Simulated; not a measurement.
Entries from a set of simulations; values are calculated unless marked as measured.

```cif
data_lial2
_symmetry_space_group_name_H-M 'I4/mmm'
_symmetry_Int_Tables_number 139
_cell_length_a 3.2981
_cell_length_b 3.2981
_cell_length_c 9.1154
_cell_angle_alpha 90.000
_cell_angle_beta 90.000
_cell_angle_gamma 90.000
_cell_volume 99.15
loop_
_atom_site_label
_atom_site_type_symbol
_atom_site_symmetry_multiplicity
_atom_site_Wyckoff_symbol
_atom_site_fract_x
_atom_site_fract_y
_atom_site_fract_z
_atom_site_occupancy
Li1 Li 2 a 0.00000 0.00000 0.00000 1
Al1 Al 4 e 0.00000 0.00000 0.33317 1
_calc_subject 'LiAl2 in the C11b ordering: lattice stability ahead of a resistivity run'
_calc_method 'DFT PBE, scalar-relativistic, plane waves, PAW'
_calc_program 'unnamed code'
_calc_settings_of_one_run 'cutoff 420 eV, 8×8×8 k-mesh, Methfessel-Paxton occupations, smearing width 0.2 eV, 2×2×2 q-mesh'
_calc_cost '6 runs, 47 s in all on 4 threads of Intel Xeon Platinum 8488C (Sapphire Rapids), shared host (the runs of this entry)'
_calc_notes 'The structure was built from a prototype and need not be the compound’s stable phase. The program’s warnings: vibrations at or below zero. The structure is a hand-built model.'
_calc_phonon_run_of_the_rows_without_a_label_of_their_own 'PBE, q 2×2×2, k 8×8×8'
_calc_softest_mode_on_the_q_mesh '-123 cm⁻¹ at q = (0.5, 0.5, 0)'
_calc_highest_frequency_solved_or_plainly_interpolated '381 cm⁻¹'
```

[Logs are printed without paths, hosts, clocks, repeated set-up lines and the standing remarks that a program may print on its own settings, such as how far it seeks lower states.]

[Hosts, paths, dates, database ids (printed as entryN), source tags and the programs' standing remarks are cut or masked in the printed files.]
